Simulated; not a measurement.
# A GaN/AlN heterostructure: alignment and tunnelling, part 3 of 4

Wanted: offsets, T(E) and decay with thickness for GaN/AlN. The lead is GaN wurtzite(0001) and the layer set into it AlN wurtzite(0001), on a common net of side 3.175 Å (-1.4 % and +1.4 % against typed lattice constants near PBE's). Layer spacings come from each crystal relaxed along the normal on that net, and the joins take bond lengths estimated from both crystals. The first steps treat the bulk crystals alone. r2SCAN has lattice constants of its own, so the true strain differs.

r2SCAN DFT, plane waves, PAW files (the session's first sound run).

So far. Step 5 (The bulk crystal and its band edges, strain 0.0144 …): The searched edges give 4.41 eV, as on the mesh.

**8. T(E) of the stack, 28 atoms**

Level of this step: r2SCAN DFT, plane waves, PAW files; ballistic transmission by layer matching, the first crystal as both leads.

System of this step: GaN (16) / AlN (12). The cell holds 28 atoms: 14 N, 8 Ga and 6 Al. Its edges and angles: a = 3.175 Å, b = 3.175 Å, c = 35.504 Å, α = 90.0°, β = 90.0°, γ = 120.0°. Regions: 0: GaN, 16 atoms (8 N and 8 Ga); 1: AlN, 12 atoms (6 N and 6 Al). The structure's axis is c.

A thicker layer on the same net, with the same lead.

Contents of input.yaml:

```yaml
crystal:
  lattice:
    - [3.175, 0.0, 0.0]
    - [-1.5875, 2.749630657, 0.0]
    - [0.0, 0.0, 35.5042702469]
  atoms:
    - { symbol: "N", position: [0.3333333333, 0.6666666667, 0.0] }
    - { symbol: Ga, position: [0.6666666667, 0.3333333333, 0.0181030572] }
    - { symbol: "N", position: [0.6666666667, 0.3333333333, 0.073086761] }
    - { symbol: Ga, position: [0.3333333333, 0.6666666667, 0.0911898182] }
    - { symbol: "N", position: [0.3333333333, 0.6666666667, 0.146173522] }
    - { symbol: Ga, position: [0.6666666667, 0.3333333333, 0.1642765792] }
    - { symbol: "N", position: [0.6666666667, 0.3333333333, 0.219260283] }
    - { symbol: Ga, position: [0.3333333333, 0.6666666667, 0.2373633402] }
    - { symbol: "N", position: [0.3333333333, 0.6666666667, 0.292347044] }
    - { symbol: Ga, position: [0.6666666667, 0.3333333333, 0.3104501012] }
    - { symbol: "N", position: [0.6666666667, 0.3333333333, 0.365433805] }
    - { symbol: Ga, position: [0.3333333333, 0.6666666667, 0.3835368622] }
    - { symbol: "N", position: [0.3333333333, 0.6666666667, 0.438520566] }
    - { symbol: Ga, position: [0.6666666667, 0.3333333333, 0.4566236232] }
    - { symbol: "N", position: [0.6666666667, 0.3333333333, 0.511607327] }
    - { symbol: Ga, position: [0.3333333333, 0.6666666667, 0.5297103842] }
    - { symbol: "N", position: [0.3333333333, 0.6666666667, 0.5841717921] }
    - { symbol: Al, position: [0.6666666667, 0.3333333333, 0.5997319883] }
    - { symbol: "N", position: [0.6666666667, 0.3333333333, 0.6533894441] }
    - { symbol: Al, position: [0.3333333333, 0.6666666667, 0.6689496403] }
    - { symbol: "N", position: [0.3333333333, 0.6666666667, 0.7226070961] }
    - { symbol: Al, position: [0.6666666667, 0.3333333333, 0.7381672923] }
    - { symbol: "N", position: [0.6666666667, 0.3333333333, 0.7918247481] }
    - { symbol: Al, position: [0.3333333333, 0.6666666667, 0.8073849443] }
    - { symbol: "N", position: [0.3333333333, 0.6666666667, 0.8610424001] }
    - { symbol: Al, position: [0.6666666667, 0.3333333333, 0.8766025963] }
    - { symbol: "N", position: [0.6666666667, 0.3333333333, 0.9302600521] }
    - { symbol: Al, position: [0.3333333333, 0.6666666667, 0.9458202483] }
kpoints:
  mp_grid: { grid: [12, 12, 1] }
scf:
  occupations: { method: fixed }
  max_iter: 120
hamiltonian:
  xc: r2scan
output:
  eigenvalues: true
  dos: { projected: true, e_range: [-5, 7], de: 0.05 }
  transmission:
    leads: [[6, 10]]
    kpoints: [[0.0, 0.0]]
    e_range: [-1.5, 4.4]
    de: 0.07
  write_potential: true
  write_density: true
  volumetric_format: npy
checkpoint:
  write: b12.run
  compress: false
  write_wavefunctions: false
```

On the command line:

```sh
$ dft run input.yaml --threads 4 --pin off --max-ram 16384MiB --backend cpu --events-out ev --progress --plain --runs-dir out
```

Numbers of over 12 decimals in the logs are rounded to 6 here.

Log:

```text
[...]
Crystal: 28 atoms, lattice volume = 309.955 Å³
Basis set: ecut = 500 eV, 7803 PW (Γ), exchange–correlation on 96×96×1080 points (64 copies of the dense FFT grid, shifted against one another)
Bands: 124, of which v1, the nominal top of the filled ones, is band 96 counted from 1 (95 counted from 0)
Symmetry: 6 space group operations
[...]
k-points: 19 of 144 (time reversal used)
[...]
SCF iter   1: F=—  HF=-38981.111250 eV  |F-HF|=—  |Δ(HF+E_count)|=         —  Δρ=1.05e-2  dr2=2.40e-1  dr2_τ=1.64e0  ethr=1.77e-3  ⟨swp⟩=4.6  Hψ=8487  notcnv=0  defer=478
[...]
SCF iter   8: F=-38981.754609 eV  HF=-38981.754609 eV  |F-HF|=6.54e-9  |Δ(HF+E_count)|=   6.75e-8  Δρ=3.72e-6  dr2=4.06e-8  dr2_τ=4.57e-9  ethr=5.21e-11  ⟨swp⟩=14.7  Hψ=12733  notcnv=0
SCF 1 converged in 8 iterations: F = -38981.754609 eV  dr2 = 4.06e-8
[...]
transmission: 7 of 48 steps passed
transmission: 15 of 48 steps passed
[...]
transmission: 48 of 48 steps passed
SCF converged after 8 iterations
Free energy (F): -38981.754609 eV
[...]
Internal energy: -38981.754609 eV  (E = F + TS)
E sigma→0 (E₀):  -38981.754609 eV
Fermi energy:    9.252509 eV
[...]
--- Band table (eV; the first three rows and the last of 19) ---
  k-point 0: bands = [... 92 lower, 8.8752, 8.8752, 9.2525, 9.2525, 10.9803, 11.7893, 12.3382, 12.8323, ... 24 higher]
  k-point 1: bands = [... 92 lower, 8.7815, 8.8152, 8.8778, 9.1737, 11.4367, 12.1801, 12.7103, 13.1643, ... 24 higher]
  k-point 2: bands = [... 92 lower, 8.3668, 8.5362, 8.6869, 8.9576, 12.2641, 12.9018, 13.3873, 13.7700, ... 24 higher]
  k-point 18: bands = [... 92 lower, 7.0760, 7.0980, 7.6686, 7.6876, 13.5616, 14.1555, 14.5245, 15.0136, ... 24 higher]
--- Transmission ---
  basis      : 91 plane waves across, 48 finite elements along
  points     : 1, as listed
[...]
channels       : 0.000000e0 a spin
[...]
slowest decay  : 0.1556 /Å at (0.0000, 0.0000)
  junction   : crystal 0 to crystal 0, 11.68 to 41.99 Å
    transmission   : 0.000000e0 a spin
[...]
```

Run time: 61 s. Hardware: 4 threads of Arm Neoverse V1, shared host; peak memory 2 GiB; 4 min of CPU time.

The run converged, but its result is set aside: the leads' potential steps by 493 meV from one period to the next, far too much for a lead.

**9. Band offsets**

This step: Band offsets by the line-up of averaged potentials, r2SCAN DFT, plane waves, PAW files.

The middles of both crystals in the thickest stack are taken as bulk-like. The averaged potential there ties each bulk run's band edges to one scale.

Contents of align.yaml:

```yaml
offset:
  left: { bulk: { run: GaN.run }, window: [5.616, 12.53], period: 5.1898 }
  right: { bulk: { run: AlN.run }, window: [24.433, 29.354], period: 4.915 }
  interface: { run: b12.run, axis: 3 }
```

On the command line:

```sh
$ dft align-bands align.yaml -- --threads 4 --pin off
```

Log:

```text
valence offset -0.794 eV, conduction offset +1.255 eV (right less left)
  left: levels by r2scan on the potential of r2scan; from 5.62 to 12.53 Å its average varies by 0.6537 eV and climbs by -0.6537; the bulk's density to 0.00 %
  right: levels by r2scan on the potential of r2scan; from 24.43 to 29.35 Å its average varies by 0.6935 eV and climbs by +0.6935; the bulk's density to 0.00 %
  line-up -0.1128 eV
  of the cell's run: the potential's macroscopic average varies by 0.6537 eV from 5.616 to 12.530 Å, more than 0.03 eV: the crystal is too thin there to have an interior, or the window reaches out of it, or the period is not the layers'; the potential's macroscopic average varies by 0.6935 eV from 24.433 to 29.354 Å, more than 0.03 eV: the crystal is too thin there to have an interior, or the window reaches out of it, or the period is not the layers'
```

It took 8.5 s on 4 threads.

This step gave:

| Quantity | Value |
| --- | --- |
| valence-band offset | -0.7942 eV |
| conduction-band offset | 1.255 eV |
| line-up of the mean potentials | -0.1128 eV |
| climb of the potential across the left window | -0.6537 eV |
| climb of the potential across the right window | 0.6935 eV |

The valence offset is -0.79 eV. The program warns that the averaged potential varies by up to 0.69 eV inside a window, over its limit of 0.03 eV, so these middles are not quite bulk-like. The climbs have opposite signs, a built-in field, so the offset depends on where the windows lie. By hand: the valence edge lies +4.222 eV from the mean potential in the first crystal and +3.541 eV in the second, and the means differ by -0.113 eV across the join, so the offset is (+3.541) − (+4.222) + (-0.113) = -0.794 eV.

**10. The alignment as a diagram**

This step: Band alignment, r2SCAN DFT, plane waves, PAW files.

No new run: the edges on one scale.

Band alignment, in eV, zero at the valence edge of the left side:

|  | conduction bottom | valence top |
| --- | --- | --- |
| GaN (r2SCAN) | 2.36 | 0.00 |
| AlN (r2SCAN) | 3.62 | -0.79 |

**11. Relaxation**

This step: r2SCAN DFT, plane waves, PAW files.

The stack is relaxed at a fixed cell, since the spacings at the joins were only estimated. The total length stays as laid. The atoms in the middle of the lead are held.

Edit input.yaml of step 8 so:

```diff
@@ -42,15 +42,7 @@
 output:
-  eigenvalues: true
-  dos: { projected: true, e_range: [-5, 7], de: 0.05 }
-  transmission:
-    leads: [[6, 10]]
-    kpoints: [[0.0, 0.0]]
-    e_range: [-1.5, 4.4]
-    de: 0.07
-  write_potential: true
-  write_density: true
-  volumetric_format: npy
-checkpoint:
-  write: b12.run
-  compress: false
-  write_wavefunctions: false
+  eigenvalues: false
+  forces: true
+relax:
+  f_tol: 0.03
+  max_steps: 40
+  constraints: [{ sites: [4, 5, 6, 7, 8, 9, 10, 11] }]
```

On the command line:

```sh
$ dft run input.yaml --threads 4 --pin off --max-ram 16384MiB --backend cpu --events-out ev --progress --plain --runs-dir out
```

Log:

```text
settings of this run that can trade accuracy for cost: output.eigenvalues: false. Do not mix this run's numbers with those of runs without the same settings; the input reference describes each key
[...]
Crystal: 28 atoms, lattice volume = 309.955 Å³
Basis set: ecut = 500 eV, 7803 PW (Γ), exchange–correlation on 96×96×1080 points (64 copies of the dense FFT grid, shifted against one another)
Bands: 124, of which v1, the nominal top of the filled ones, is band 96 counted from 1 (95 counted from 0)
Symmetry: 6 space group operations
[...]
k-points: 19 of 144 (time reversal used)
[...]
SCF iter   1: F=—  HF=-38981.111220 eV  |F-HF|=—  |Δ(HF+E_count)|=         —  Δρ=1.05e-2  dr2=2.41e-1  dr2_τ=1.64e0  ethr=1.77e-3  ⟨swp⟩=4.6  Hψ=7896  notcnv=0  defer=477
[...]
SCF iter   6: F=-38981.754607 eV  HF=-38981.754610 eV  |F-HF|=2.71e-6  |Δ(HF+E_count)|=   2.41e-5  Δρ=4.23e-5  dr2=5.38e-6  dr2_τ=8.39e-7  ethr=1.17e-8  ⟨swp⟩=4.0  Hψ=7365  notcnv=0
SCF 1 converged in 6 iterations: F = -38981.754607 eV  dr2 = 5.38e-6
[...]
relax step   1: F+E_penalty+E_count = -38981.75460683 eV  Δ(F+E_penalty+E_count) = +0.000e0 eV  max|allowed force component| = 5.887e-1 eV/Å  Δτ_max = 0.0000 Å  (6 SCF iters, dr2 threshold 2.25e-5 eV, accepted)
[...]
SCF iter   5: F=-38981.781333 eV  HF=-38981.781334 eV  |F-HF|=4.76e-7  |Δ(HF+E_count)|=   2.05e-6  Δρ=4.00e-5  dr2=4.62e-6  dr2_τ=2.60e-7  ethr=1.13e-8  ⟨swp⟩=4.0  Hψ=7673  notcnv=0
SCF 2 converged in 5 iterations: F = -38981.781333 eV  dr2 = 4.62e-6
relax step   2: F+E_penalty+E_count = -38981.78133341 eV  Δ(F+E_penalty+E_count) = -2.673e-2 eV  max|allowed force component| = 2.738e-1 eV/Å  Δτ_max = 0.0310 Å  (5 SCF iters, dr2 threshold 2.17e-5 eV, accepted)
SCF iter   1: F=—  HF=-38981.788271 eV  |F-HF|=—  |Δ(HF+E_count)|=         —  Δρ=1.38e-3  dr2=7.36e-3  dr2_τ=1.79e-2  ethr=4.19e-5  ⟨swp⟩=3.5  Hψ=4579  notcnv=0  defer=418
[...]
SCF iter   5: F=-38981.787838 eV  HF=-38981.787838 eV  |F-HF|=2.37e-7  |Δ(HF+E_count)|=   4.04e-6  Δρ=2.66e-5  dr2=2.08e-6  dr2_τ=1.12e-7  ethr=2.44e-9  ⟨swp⟩=4.3  Hψ=7804  notcnv=0
SCF 3 converged in 5 iterations: F = -38981.787838 eV  dr2 = 2.08e-6
relax step   3: F+E_penalty+E_count = -38981.78783779 eV  Δ(F+E_penalty+E_count) = -6.504e-3 eV  max|allowed force component| = 3.348e-2 eV/Å  Δτ_max = 0.0204 Å  (5 SCF iters, dr2 threshold 4.69e-6 eV, accepted)
SCF iter   1: F=—  HF=-38981.787838 eV  |F-HF|=—  |Δ(HF+E_count)|=         —  Δρ=1.36e-4  dr2=2.92e-5  dr2_τ=3.61e-5  ethr=1.16e-7  ⟨swp⟩=2.1  Hψ=4476  notcnv=0  defer=417
[...]
SCF iter   5: F=-38981.787917 eV  HF=-38981.787917 eV  |F-HF|=1.70e-9  |Δ(HF+E_count)|=   1.88e-8  Δρ=2.24e-6  dr2=1.50e-8  dr2_τ=6.28e-10  ethr=5.21e-11  ⟨swp⟩=4.0  Hψ=7665  notcnv=0
SCF 4 converged in 5 iterations: F = -38981.787917 eV  dr2 = 1.50e-8
relax step   4: F+E_penalty+E_count = -38981.78791698 eV  Δ(F+E_penalty+E_count) = -7.918e-5 eV  max|allowed force component| = 1.095e-2 eV/Å  Δτ_max = 0.0012 Å  (5 SCF iters, accepted)
[...]
SCF iter   2: F=-38981.787917 eV  HF=-38981.787917 eV  |F-HF|=1.78e-9  |Δ(HF+E_count)|=   1.22e-9  Δρ=1.26e-6  dr2=4.93e-9  dr2_τ=1.55e-10  ethr=7.77e-12  ⟨swp⟩=3.4  Hψ=6056  notcnv=0
SCF 5 converged in 2 iterations: F = -38981.787917 eV  dr2 = 4.93e-9
SCF converged after 2 iterations
Free energy (F): -38981.787917 eV
[...]
Internal energy: -38981.787917 eV  (E = F + TS)
E sigma→0 (E₀):  -38981.787917 eV
Fermi energy:    8.894329 eV
[...]
--- Forces (eV/Å), atoms counted from 1 ---
  atom   1  N      0.00000000    -0.00000000    -0.00390868
  atom   2  Ga    -0.00000000     0.00000000     0.00940006
  atom   3  N      0.00000000     0.00000000    -0.01095607
  atom   4  Ga     0.00000000    -0.00000000     0.00873943
  atom   5  N     -0.00000000    -0.00000000     0.16302466
  atom   6  Ga    -0.00000000     0.00000000    -0.19935368
  atom   7  N      0.00000000     0.00000000     0.19935712
  atom   8  Ga     0.00000000    -0.00000000    -0.19952391
  atom   9  N      0.00000000    -0.00000000     0.19944730
  atom  10  Ga     0.00000000     0.00000000    -0.20026317
  atom  11  N      0.00000000     0.00000000     0.19802715
  atom  12  Ga     0.00000000    -0.00000000    -0.16253394
  atom  13  N      0.00000000    -0.00000000    -0.00839300
  atom  14  Ga     0.00000000     0.00000000     0.00832720
  atom  15  N      0.00000000     0.00000000    -0.00833952
  atom  16  Ga    -0.00000000    -0.00000000     0.00765943
  atom  17  N      0.00000000    -0.00000000    -0.00692454
  atom  18  Al     0.00000000     0.00000000     0.00464860
  atom  19  N     -0.00000000    -0.00000000    -0.00314731
  atom  20  Al     0.00000000    -0.00000000     0.00323507
  atom  21  N      0.00000000     0.00000000    -0.00306251
  atom  22  Al     0.00000000     0.00000000     0.00317642
  atom  23  N      0.00000000    -0.00000000    -0.00263633
  atom  24  Al     0.00000000    -0.00000000     0.00285288
  atom  25  N      0.00000000     0.00000000    -0.00234901
  atom  26  Al     0.00000000     0.00000000     0.00215824
  atom  27  N     -0.00000000    -0.00000000    -0.00212825
  atom  28  Al     0.00000000    -0.00000000     0.00303648
  max |Σ_I F_I| component: 4.30e-4 eV/Å
--- Relaxed structure (4 steps of the walk, 4 accepted, 0 SCFs on fresh bases) ---
  F+E_penalty+E_count = -38981.78791698 eV   max|allowed force component| = 1.095e-2 eV/Å
  atoms:
    - { symbol: N, position: [0.333333, 0.666667, 0.00021665] }
    - { symbol: Ga, position: [0.666667, 0.333333, 0.018269] }
    - { symbol: N, position: [0.666667, 0.333333, 0.073371] }
    - { symbol: Ga, position: [0.333333, 0.666667, 0.091096] }
    - { symbol: N, position: [0.333333, 0.666667, 0.146174] }
    - { symbol: Ga, position: [0.666667, 0.333333, 0.164277] }
    - { symbol: N, position: [0.666667, 0.333333, 0.219260] }
    - { symbol: Ga, position: [0.333333, 0.666667, 0.237363] }
    - { symbol: N, position: [0.333333, 0.666667, 0.292347] }
    - { symbol: Ga, position: [0.666667, 0.333333, 0.310450] }
    - { symbol: N, position: [0.666667, 0.333333, 0.365434] }
    - { symbol: Ga, position: [0.333333, 0.666667, 0.383537] }
    - { symbol: N, position: [0.333333, 0.666667, 0.438641] }
    - { symbol: Ga, position: [0.666667, 0.333333, 0.456364] }
    - { symbol: N, position: [0.666667, 0.333333, 0.511484] }
    - { symbol: Ga, position: [0.333333, 0.666667, 0.529309] }
    - { symbol: N, position: [0.333333, 0.666667, 0.584572] }
    - { symbol: Al, position: [0.666667, 0.333333, 0.600371] }
    - { symbol: N, position: [0.666667, 0.333333, 0.653635] }
    - { symbol: Al, position: [0.333333, 0.666667, 0.669726] }
    - { symbol: N, position: [0.333333, 0.666667, 0.722952] }
    - { symbol: Al, position: [0.666667, 0.333333, 0.739035] }
    - { symbol: N, position: [0.666667, 0.333333, 0.792261] }
    - { symbol: Al, position: [0.333333, 0.666667, 0.808347] }
    - { symbol: N, position: [0.333333, 0.666667, 0.861573] }
    - { symbol: Al, position: [0.666667, 0.333333, 0.877663] }
    - { symbol: N, position: [0.666667, 0.333333, 0.930894] }
    - { symbol: Al, position: [0.333333, 0.666667, 0.946931] }
[...]
```

The job ended after 2.1 min (4 threads; peak memory 1.9 GiB).

The steps of the relaxation:

| step | energy less that of the first step (eV) | largest force component (eV/Å) |
| --- | --- | --- |
| 1 | 0.0000 | 0.5887 |
| 2 | -0.0267 | 0.2738 |
| 3 | -0.0332 | 0.0335 |
| 4 | -0.0333 | 0.0109 |

Forces are held to the 6 operations that the run works with; a distortion that breaks them can't arise in this run.

The atoms that moved most (Å):

| atom | dx | dy | dz | length |
| --- | --- | --- | --- | --- |
| Al28 | 0.000 | 0.000 | 0.039 | 0.039 |
| Al26 | 0.000 | 0.000 | 0.038 | 0.038 |
| Al24 | 0.000 | 0.000 | 0.034 | 0.034 |
| Al22 | 0.000 | 0.000 | 0.031 | 0.031 |
| Al20 | 0.000 | 0.000 | 0.028 | 0.028 |
| Al18 | 0.000 | 0.000 | 0.023 | 0.023 |
| N27 | 0.000 | 0.000 | 0.023 | 0.023 |
| N25 | 0.000 | 0.000 | 0.019 | 0.019 |

The relaxed structure:

```cif
data_structure
_symmetry_space_group_name_H-M 'P 1'
_symmetry_Int_Tables_number 1
_cell_length_a 3.1750
_cell_length_b 3.1750
_cell_length_c 35.5043
_cell_angle_alpha 90.000
_cell_angle_beta 90.000
_cell_angle_gamma 120.000
_cell_volume 309.96
loop_
_atom_site_label
_atom_site_type_symbol
_atom_site_fract_x
_atom_site_fract_y
_atom_site_fract_z
_atom_site_occupancy
N1 N 0.33333 0.66667 0.00022 1
Ga2 Ga 0.66667 0.33333 0.01827 1
N3 N 0.66667 0.33333 0.07337 1
Ga4 Ga 0.33333 0.66667 0.09110 1
N5 N 0.33333 0.66667 0.14617 1
Ga6 Ga 0.66667 0.33333 0.16428 1
N7 N 0.66667 0.33333 0.21926 1
Ga8 Ga 0.33333 0.66667 0.23736 1
N9 N 0.33333 0.66667 0.29235 1
Ga10 Ga 0.66667 0.33333 0.31045 1
N11 N 0.66667 0.33333 0.36543 1
Ga12 Ga 0.33333 0.66667 0.38354 1
N13 N 0.33333 0.66667 0.43864 1
Ga14 Ga 0.66667 0.33333 0.45636 1
N15 N 0.66667 0.33333 0.51148 1
Ga16 Ga 0.33333 0.66667 0.52931 1
N17 N 0.33333 0.66667 0.58457 1
Al18 Al 0.66667 0.33333 0.60037 1
N19 N 0.66667 0.33333 0.65364 1
Al20 Al 0.33333 0.66667 0.66973 1
N21 N 0.33333 0.66667 0.72295 1
Al22 Al 0.66667 0.33333 0.73903 1
N23 N 0.66667 0.33333 0.79226 1
Al24 Al 0.33333 0.66667 0.80835 1
N25 N 0.33333 0.66667 0.86157 1
Al26 Al 0.66667 0.33333 0.87766 1
N27 N 0.66667 0.33333 0.93089 1
Al28 Al 0.33333 0.66667 0.94693 1
```

Numbers from this step:

```
free energy  : -38981.7879 eV
Fermi energy : 8.894 eV
```

The largest force component on a free atom ends at 0.011 eV/Å.

(Part 3 of 4 ends here.)

[Logs are printed without paths, hosts, clocks, repeated set-up lines and the standing remarks that a program may print on its own settings, such as how far it seeks lower states.]

[Hosts, paths, dates, database ids (printed as entryN), source tags and the programs' standing remarks are cut or masked in the printed files.]
